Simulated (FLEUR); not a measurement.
# Collinear magnetic orders of CrCoGe with FLEUR, part 2 of 3

Aim: find out whether CrCoGe carries moments, and which collinear order costs least.

FLEUR MaX-R8.1; PBEsol; all-electron FLAPW, Dirac cores, scalar-relativistic bands.

So far, largest spin moment in the muffin-tin sphere (μB): step 2 (order 1, typed as ferro ++++) 1.82.

## Step 3: Order 2, typed as antiferro +-+-

Reversing part of the moments tests the sign of the couplings between them.

The seed on Co dies away in this run, so the pattern is judged on the other seeded atoms.

The input, inp.xml:

```
<?xml version="1.0" encoding="UTF-8" standalone="no"?>
<fleurInput fleurInputVersion="0.39">
   <comment>
      CrCoGe
   </comment>
   <calculationSetup>
      <cutoffs Kmax="3.76" Gmax="11.3" GmaxXC="11.3" numbands="0"/>
      <scfLoop itmax="90" minDistance="0.00002" maxIterBroyd="15" imix="Anderson" alpha="0.05" precondParam="0.0" spinf="2.0" sdNocoIR="T"/>
      <coreElectrons ctail="T" frcor="F" kcrel="0" coretail_lmax="0"/>
      <xcFunctional name="PBEs" relativisticCorrections="F"/>
      <magnetism jspins="2"/>
      <soc l_soc="F" theta="0.0" phi="0.0" spav="F"/>
      <expertModes spex="0" secvar="F"/>
      <geometryOptimization l_f="F" forcealpha="1.0" forcemix="BFGS" epsdisp="0.00001" epsforce="0.00001"/>
      <ldaU l_linMix="F" mixParam="0.05" spinf="1.0"/>
   </calculationSetup>
   <cell>
      <bzIntegration valenceElectrons="90.0" mode="hist" fermiSmearingEnergy="0.00183747">
         <kPointListSelection listName="default-1"/>
         <xi:include xmlns:xi="http://www.w3.org/2001/XInclude" href="kpts.xml"> </xi:include>
      </bzIntegration>
      <xi:include xmlns:xi="http://www.w3.org/2001/XInclude" href="sym.xml"> </xi:include>
      <bulkLattice scale="1.0">
         <bravaisMatrix>
            <row-1>    7.7327593018820959     0.0000000000000000     0.0000000000000000</row-1>
            <row-2>   -3.8663796509315995     6.6967659967716555     0.0000000000000000</row-2>
            <row-3>    0.0000000000000000     0.0000000000000000     9.7226409110669980</row-3>
         </bravaisMatrix>
      </bulkLattice>
   </cell>
   <atomSpecies>
      <species name="Chromium (2.501" element="Cr" atomicNumber="24">
         <mtSphere radius="2.37" gridPoints="783" logIncrement="0.015"/>
         <atomicCutoffs lmax="8" lnonsphr="6"/>
         <electronConfig flipSpins="F">
            <coreConfig>(1s1/2) (2s1/2) (2p1/2) (2p3/2)</coreConfig>
            <valenceConfig>(3s1/2) (3p1/2) (3p3/2) (4s1/2) (3d3/2) (3d5/2)</valenceConfig>
            <stateOccupation state="(4s1/2)" spinUp="0.5" spinDown="0.5"/>
            <stateOccupation state="(3d3/2)" spinUp="1.0" spinDown="1.0"/>
            <stateOccupation state="(3d5/2)" spinUp="2.7505" spinDown="0.2495"/>
         </electronConfig>
         <energyParameters s="4" p="4" d="3" f="4"/>
         <lo type="SCLO" l="0" n="3" eDeriv="0"/>
         <lo type="SCLO" l="1" n="3" eDeriv="0"/>
      </species>
      <species name="Chromium (-2.501" element="Cr" atomicNumber="24">
         <mtSphere radius="2.37" gridPoints="783" logIncrement="0.015"/>
         <atomicCutoffs lmax="8" lnonsphr="6"/>
         <electronConfig flipSpins="F">
            <coreConfig>(1s1/2) (2s1/2) (2p1/2) (2p3/2)</coreConfig>
            <valenceConfig>(3s1/2) (3p1/2) (3p3/2) (4s1/2) (3d3/2) (3d5/2)</valenceConfig>
            <stateOccupation state="(4s1/2)" spinUp="0.5" spinDown="0.5"/>
            <stateOccupation state="(3d3/2)" spinUp="1.0" spinDown="1.0"/>
            <stateOccupation state="(3d5/2)" spinUp="0.2495" spinDown="2.7505"/>
         </electronConfig>
         <energyParameters s="4" p="4" d="3" f="4"/>
         <lo type="SCLO" l="0" n="3" eDeriv="0"/>
         <lo type="SCLO" l="1" n="3" eDeriv="0"/>
      </species>
      <species name="Cobalt (Co2.000" element="Co" atomicNumber="27">
         <mtSphere radius="2.18" gridPoints="721" logIncrement="0.017"/>
         <atomicCutoffs lmax="8" lnonsphr="6"/>
         <electronConfig flipSpins="F">
            <coreConfig>(1s1/2) (2s1/2) (2p1/2) (2p3/2)</coreConfig>
            <valenceConfig>(3s1/2) (3p1/2) (3p3/2) (4s1/2) (3d3/2) (3d5/2)</valenceConfig>
            <stateOccupation state="(3d3/2)" spinUp="1.5" spinDown="1.3"/>
            <stateOccupation state="(3d5/2)" spinUp="3.0" spinDown="1.2"/>
         </electronConfig>
         <energyParameters s="4" p="4" d="3" f="4"/>
         <lo type="SCLO" l="0" n="3" eDeriv="0"/>
         <lo type="SCLO" l="1" n="3" eDeriv="0"/>
      </species>
      <species name="Cobalt (Co-2.000" element="Co" atomicNumber="27">
         <mtSphere radius="2.18" gridPoints="721" logIncrement="0.017"/>
         <atomicCutoffs lmax="8" lnonsphr="6"/>
         <electronConfig flipSpins="F">
            <coreConfig>(1s1/2) (2s1/2) (2p1/2) (2p3/2)</coreConfig>
            <valenceConfig>(3s1/2) (3p1/2) (3p3/2) (4s1/2) (3d3/2) (3d5/2)</valenceConfig>
            <stateOccupation state="(3d3/2)" spinUp="1.3" spinDown="1.5"/>
            <stateOccupation state="(3d5/2)" spinUp="1.2" spinDown="3.0"/>
         </electronConfig>
         <energyParameters s="4" p="4" d="3" f="4"/>
         <lo type="SCLO" l="0" n="3" eDeriv="0"/>
         <lo type="SCLO" l="1" n="3" eDeriv="0"/>
      </species>
      <species name="Germanium (Ge)" element="Ge" atomicNumber="32">
         <mtSphere radius="2.18" gridPoints="721" logIncrement="0.017"/>
         <atomicCutoffs lmax="8" lnonsphr="6"/>
         <electronConfig flipSpins="F">
            <coreConfig>(1s1/2) (2s1/2) (2p1/2) (2p3/2) (3s1/2) (3p1/2) (3p3/2)</coreConfig>
            <valenceConfig>(4s1/2) (3d3/2) (3d5/2) (4p1/2) (4p3/2)</valenceConfig>
            <stateOccupation state="(4p1/2)" spinUp="0.333333" spinDown="0.333333"/>
            <stateOccupation state="(4p3/2)" spinUp="0.666667" spinDown="0.666667"/>
         </electronConfig>
         <energyParameters s="4" p="4" d="3" f="4"/>
      </species>
   </atomSpecies>
   <atomGroups>
      <atomGroup species="Chromium (2.501">
         <relPos label="                   1">.0000000000 .0000000000 .0000000000</relPos>
         <force calculate="T" relaxXYZ="TTT"/>
      </atomGroup>
      <atomGroup species="Chromium (-2.501">
         <relPos label="                   2">.0000000000 .0000000000 1.000/2.000</relPos>
         <force calculate="T" relaxXYZ="TTT"/>
      </atomGroup>
      <atomGroup species="Cobalt (Co2.000">
         <relPos label="                   3">1.000/3.000 -1.000/3.000 1.000/4.000</relPos>
         <force calculate="T" relaxXYZ="TTT"/>
      </atomGroup>
      <atomGroup species="Cobalt (Co-2.000">
         <relPos label="                   4">-1.000/3.000 1.000/3.000 -1.000/4.000</relPos>
         <force calculate="T" relaxXYZ="TTT"/>
      </atomGroup>
      <atomGroup species="Germanium (Ge)">
         <relPos label="                   5">1.000/3.000 -1.000/3.000 -1.000/4.000</relPos>
         <force calculate="T" relaxXYZ="TTT"/>
      </atomGroup>
      <atomGroup species="Germanium (Ge)">
         <relPos label="                   6">-1.000/3.000 1.000/3.000 1.000/4.000</relPos>
         <force calculate="T" relaxXYZ="TTT"/>
      </atomGroup>
   </atomGroups>
   <output dos="F" band="F" slice="F">
      <bandDOS minEnergy="-.5*Htr" maxEnergy="0.5*Htr" sigma="0.015" storeEVData="T"/>
      <plotting iplot="0" polar="F">
         <plot TwoD="T" vec1="  1.0  0.0  0.0" vec2="  0.0  1.0  0.0" vec3="  0.0  0.0  1.0" zero="  0.0  0.0  0.0" file="plot"/>
      </plotting>
      <moessbauerParams electricFieldGradient="F" isomerShift="F" coreHyperfine="F" valenceHyperfine="F"/>
   </output>
</fleurInput>
```

The input, crystal.txt:

```
CrCoGe
&input film=F cartesian=F /
4.09200000001  0.00000000000  0.00000000000
-2.04600000000  3.54377595229  0.00000000000
0.00000000000  0.00000000000  5.14500000000
1.8897261246
1.0 1.0 1.0

6
24 0.00000000000  0.00000000000  0.00000000000 : 2.501
24 0.00000000000  0.00000000000  0.50000000000 : -2.501
27 0.33333333333  0.66666666667  0.25000000000 : 2.000
27 0.66666666667  0.33333333333  0.75000000000 : -2.000
32 0.33333333333  0.66666666667  0.75000000000
32 0.66666666667  0.33333333333  0.25000000000

&kpt div1=8 div2=8 div3=8 gamma=T /
```

On the command line:

```sh
OMP_NUM_THREADS=1 inpgen -f crystal.txt > inpgen.log  # inp.xml is then edited as shown
OMP_NUM_THREADS=1 mpirun -n 4 fleur_MPI > fleur.log
```

What it wrote:

```text
[banner, memory and clock lines left out]
Welcome to FLEUR        (www.flapw.de)
      MaX-Release 8.1          (www.max-centre.eu)

 ========== k-point set info ==========
 Selected k-point list: default-1
 k-point list type: mesh
 0 x 0 x 0
 Number of k points: 68

 ------------Calculation Setup---------------------------
 Number of PE/node        :            4
 Number of OMP-threads    :            1
 k-points in parallel     :            4
 pe's per k-point         :            1
 No of k-point loops      :           17
 Eigenvalue solver        :       lapack
 Number of basis functions:          496
 Approximate size of matrices (H+S) per k-point:         0.007 GB
 Iteration:     1   Distance:      57.56878286 me/bohr^3
 Iteration:     2   Distance:      26.66470128 me/bohr^3
 Iteration:     3   Distance:      21.42496885 me/bohr^3
 Iteration:     4   Distance:      23.14124905 me/bohr^3
 Iteration:     5   Distance:      17.81774329 me/bohr^3
 Iteration:     6   Distance:      13.27390226 me/bohr^3
 Iteration:     7   Distance:       8.25512892 me/bohr^3
 Iteration:     8   Distance:       8.75174297 me/bohr^3
 Iteration:     9   Distance:       5.95739373 me/bohr^3
 Iteration:    10   Distance:       5.51836094 me/bohr^3
[... 24 iterations left out ...]
 Iteration:    35   Distance:       0.00167686 me/bohr^3
 Iteration:    36   Distance:       0.00138211 me/bohr^3
 Iteration:    37   Distance:       0.00072967 me/bohr^3
 Iteration:    38   Distance:       0.00069202 me/bohr^3
 Iteration:    39   Distance:       0.00049484 me/bohr^3
 Iteration:    40   Distance:       0.00019376 me/bohr^3
 Iteration:    41   Distance:       0.00009458 me/bohr^3
 Iteration:    42   Distance:       0.00004539 me/bohr^3
 Iteration:    43   Distance:       0.00003403 me/bohr^3
 Iteration:    44   Distance:       0.00001927 me/bohr^3

 ********************************************************************
 Run finished successfully
 Stop message:
   all done
 ********************************************************************

--- out.xml (last complete iteration) ---
<iteration numberForCurrentRun="   44" overallNumber="   44">
         [... left out ...]
         <bandgap value="0.0050406372" units="eV"/>
         <sumValenceSingleParticleEnergies value="-55.1428730178" units="Htr"/>
         <FermiEnergy value="0.4027188948" units="Htr"/>
         <valenceDensity>
            <mtCharges spin="1">
               <mtCharge atomType="1" total="7.5978619" s="1.1565728" p="3.1691539" d="3.2557819" f="0.0135046"/>
               <mtCharge atomType="2" total="5.1670838" s="1.1301560" p="3.1487711" d="0.8693260" f="0.0153260"/>
               <mtCharge atomType="3" total="7.9451937" s="1.1634135" p="3.1578917" d="3.6155423" f="0.0069844"/>
               <mtCharge atomType="4" total="7.9451929" s="1.1634135" p="3.1578918" d="3.6155414" f="0.0069844"/>
               <mtCharge atomType="5" total="6.0571884" s="0.4881642" p="0.5624104" d="4.9932423" f="0.0106704"/>
               <mtCharge atomType="6" total="6.0571883" s="0.4881641" p="0.5624103" d="4.9932423" f="0.0106704"/>
            </mtCharges>
            <mtCharges spin="2">
               <mtCharge atomType="1" total="5.1670828" s="1.1301559" p="3.1487709" d="0.8693253" f="0.0153260"/>
               <mtCharge atomType="2" total="7.5978613" s="1.1565728" p="3.1691539" d="3.2557814" f="0.0135046"/>
               <mtCharge atomType="3" total="7.9451932" s="1.1634135" p="3.1578918" d="3.6155417" f="0.0069844"/>
               <mtCharge atomType="4" total="7.9451940" s="1.1634135" p="3.1578918" d="3.6155426" f="0.0069844"/>
               <mtCharge atomType="5" total="6.0571886" s="0.4881642" p="0.5624105" d="4.9932423" f="0.0106704"/>
               <mtCharge atomType="6" total="6.0571883" s="0.4881641" p="0.5624104" d="4.9932423" f="0.0106704"/>
            </mtCharges>
            <spinDependentCharge spin="1" total="45.0000005" interstitial="4.2302914" mtSpheres="40.7697090"/>
            <spinDependentCharge spin="2" total="44.9999995" interstitial="4.2302913" mtSpheres="40.7697083"/>
            <totalCharge value="89.9999999999"/>
         </valenceDensity>
         [... left out ...]
         <magneticMomentsInMTSpheres units="muBohr">
            <globalMagMoment atomType="1" vec="0.00000   0.00000   2.43078"/>
            <localMagMoment atomType="1" vec="0.00000   0.00000   2.43078"/>
            <globalMagMoment atomType="2" vec="0.00000   0.00000  -2.43078"/>
            <localMagMoment atomType="2" vec="0.00000   0.00000  -2.43078"/>
            <globalMagMoment atomType="3" vec="0.00000   0.00000   0.00000"/>
            <localMagMoment atomType="3" vec="0.00000   0.00000   0.00000"/>
            <globalMagMoment atomType="4" vec="0.00000   0.00000   0.00000"/>
            <localMagMoment atomType="4" vec="0.00000   0.00000   0.00000"/>
            <globalMagMoment atomType="5" vec="0.00000   0.00000   0.00000"/>
            <localMagMoment atomType="5" vec="0.00000   0.00000   0.00000"/>
            <globalMagMoment atomType="6" vec="0.00000   0.00000   0.00000"/>
            <localMagMoment atomType="6" vec="0.00000   0.00000   0.00000"/>
         </magneticMomentsInMTSpheres>
         [... left out ...]
         <totalEnergy value="    -9079.3418821221" units="Htr">
            <sumOfEigenvalues value="    -5220.4279811760">
               <coreElectrons value="-5165.2851081583"/>
               <valenceElectrons value="-55.1428730178"/>
            </sumOfEigenvalues>
            <densityCoulombPotentialIntegral value="-13969.0088739971"/>
            <densityEffectivePotentialIntegral value="-14452.6242825978"/>
            <chargeDenXCDenIntegral value="-369.0302568260"/>
            <FockExchangeEnergyValence value="0.0000000000"/>
            <FockExchangeEnergyCore value="0.0000000000"/>
         [... left out ...]
            <tkbTimesEntropy value="0.0015808820"/>
            <freeEnergy value="-9079.3434630041"/>
            <extrapolationTo0K value="-9079.3426725631"/>
         </totalEnergy>
         <densityConvergence units="me/bohr^3">
            <chargeDensity spin="1" distance="0.0000129996"/>
            <chargeDensity spin="2" distance="0.0000135729"/>
            <overallChargeDensity distance="0.0000183103"/>
            <spinDensity distance="0.0000192654"/>
         </densityConvergence>
      </iteration>
```

The job ended after 11 min (4 MPI ranks of Arm Neoverse N1, shared host; peak memory 0.43 GiB; 41 min of CPU time).

Spin moment in the muffin-tin sphere by atom:

```csv
atom,spin moment in the muffin-tin sphere (μB)
Cr1,2.43
Cr2,-2.43
Co3,0.00
Co4,0.00
Ge5,0.00
Ge6,0.00
```

Numbers from this step:

| Item | Value |
| --- | --- |
| free energy | -247061.5218 eV |
| program's band gap on this mesh (in a metal only a level spacing) | 0.005041 eV |
| magnetization | 0 μB |
| final state | antiferromagnetic |

It lies 65.3 meV a seeded atom under the first start, and its largest moment is 2.43 μB against 1.82 μB.

## Step 4: Start 3: ferri +++-

Another pattern of signs weighs the neighbour shells otherwise.

inp.xml: that of step 3 with these lines changed.

```diff
@@ -40,16 +40,2 @@
             <stateOccupation state="(3d5/2)" spinUp="2.7505" spinDown="0.2495"/>
-         </electronConfig>
-         <energyParameters s="4" p="4" d="3" f="4"/>
-         <lo type="SCLO" l="0" n="3" eDeriv="0"/>
-         <lo type="SCLO" l="1" n="3" eDeriv="0"/>
-      </species>
-      <species name="Chromium (-2.501" element="Cr" atomicNumber="24">
-         <mtSphere radius="2.37" gridPoints="783" logIncrement="0.015"/>
-         <atomicCutoffs lmax="8" lnonsphr="6"/>
-         <electronConfig flipSpins="F">
-            <coreConfig>(1s1/2) (2s1/2) (2p1/2) (2p3/2)</coreConfig>
-            <valenceConfig>(3s1/2) (3p1/2) (3p3/2) (4s1/2) (3d3/2) (3d5/2)</valenceConfig>
-            <stateOccupation state="(4s1/2)" spinUp="0.5" spinDown="0.5"/>
-            <stateOccupation state="(3d3/2)" spinUp="1.0" spinDown="1.0"/>
-            <stateOccupation state="(3d5/2)" spinUp="0.2495" spinDown="2.7505"/>
          </electronConfig>
@@ -100,5 +86,2 @@
          <relPos label="                   1">.0000000000 .0000000000 .0000000000</relPos>
-         <force calculate="T" relaxXYZ="TTT"/>
-      </atomGroup>
-      <atomGroup species="Chromium (-2.501">
          <relPos label="                   2">.0000000000 .0000000000 1.000/2.000</relPos>
```

crystal.txt: that of step 3 with these lines changed.

```diff
@@ -10,3 +10,3 @@
 24 0.00000000000  0.00000000000  0.00000000000 : 2.501
-24 0.00000000000  0.00000000000  0.50000000000 : -2.501
+24 0.00000000000  0.00000000000  0.50000000000 : 2.501
 27 0.33333333333  0.66666666667  0.25000000000 : 2.000
```

What it wrote:

```text
[banner, memory and clock lines left out]
Welcome to FLEUR        (www.flapw.de)
      MaX-Release 8.1          (www.max-centre.eu)

 ========== k-point set info ==========
 Selected k-point list: default-1
 k-point list type: mesh
 0 x 0 x 0
 Number of k points: 52

 [... set-up left out ...]
 Iteration:     1   Distance:      57.82731219 me/bohr^3
 Iteration:     2   Distance:      28.71425318 me/bohr^3
 Iteration:     3   Distance:      30.03811657 me/bohr^3
 Iteration:     4   Distance:      33.44162665 me/bohr^3
 Iteration:     5   Distance:      19.37660165 me/bohr^3
[...]
<sumOfEigenvalues value="    -5220.7594859430">
               <coreElectrons value="-5165.4849758667"/>
               <valenceElectrons value="-55.2745100764"/>
            </sumOfEigenvalues>
         [... left out ...]
            <freeEnergy value="-9079.3338686904"/>
            <extrapolationTo0K value="-9079.3330639574"/>
         </totalEnergy>
         <densityConvergence units="me/bohr^3">
            <chargeDensity spin="1" distance="0.0000084474"/>
            <chargeDensity spin="2" distance="0.0000059293"/>
            <overallChargeDensity distance="0.0000075219"/>
            <spinDensity distance="0.0000125081"/>
         </densityConvergence>
      </iteration>
```

Wall time 8.4 min (4 MPI ranks); peak memory 0.37 GiB.

Spin moment in the muffin-tin sphere by atom:

```csv
atom,spin moment in the muffin-tin sphere (μB)
Cr1,1.82
Cr2,1.82
Co3,0.50
Co4,0.50
Ge5,-0.05
Ge6,-0.05
```

This step gave:

```yaml
free_energy: -247061.2608 eV
program_s_band_gap_on_this_mesh_in_a_metal_only_a_level_spacing: 0.003028 eV
magnetization: 4.691 μB
final_state: ferromagnetic, with opposed induced moments
```

The typed pattern was not kept: a seeded moment turned or collapsed.

It lies level with the first start, and its largest moment is 1.82 μB against 1.82 μB.

(Part 2 of 3 ends here.)

[Logs and program files are shortened in this print: banners, set-up blocks, solver, clock and traceback lines can be left out without a mark of their own.]

[Logs are printed without paths, hosts, clocks, repeated set-up lines and the standing remarks that a program may print on its own settings, such as how far it seeks lower states.]

[Hosts, paths, dates, database ids (printed as entryN), source tags and the programs' standing remarks are cut or masked in the printed files.]

[Where a cell is said to come from a database of computed structures, the database is the Materials Project.]
